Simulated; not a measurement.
```
linear Nb chain under tension and compression
1.0
     7.50000    0.00000    0.00000
     0.00000    7.50000    0.00000
     0.00000    0.00000    2.29979
Nb
1
Direct
  0.50000 0.50000 0.00000
# method: DFT PBE, plane waves, PAW; relaxation of a chain's period (and 1 further level or step)
# program: unnamed code
# settings of one run: cutoff 420 eV, 1×1×27 k-mesh, Fermi-Dirac occupations, smearing width 0.05 eV, collinear spin, starting moments 2 μB
# cost: 11 runs, 3.5 min in all on 4 threads of Arm Neoverse V2, shared host (the runs of this entry)
# notes: Values taken over the cell’s volume include its vacuum. The program’s warnings: seeded moment not kept. No search over magnetic orders was made; another may lie lower. For the perfect chain only parallel moments were started; its antiparallel and spiral orders were not tested. The lead’s cell of one atom keeps the chain straight and evenly spaced; a zigzag or dimerised form may lie lower.
# relaxed cell length: 2.300 Å
# conductance at period × 0.88: 6.00 G₀
# conductance at period × 1.0: 6.00 G₀
# conductance at period × 1.13: 5.00 G₀
# conductance at period × 1.3: 3.28 G₀
# absolute moment at period × 0.88: 0 μB
# absolute moment at period × 1.0: 0 μB
# absolute moment at period × 1.3: 4.04 μB
```

[Logs are printed without paths, hosts, clocks, repeated set-up lines and the standing remarks that a program may print on its own settings, such as how far it seeks lower states.]

[Hosts, paths, dates, database ids (printed as entryN), source tags and the programs' standing remarks are cut or masked in the printed files.]
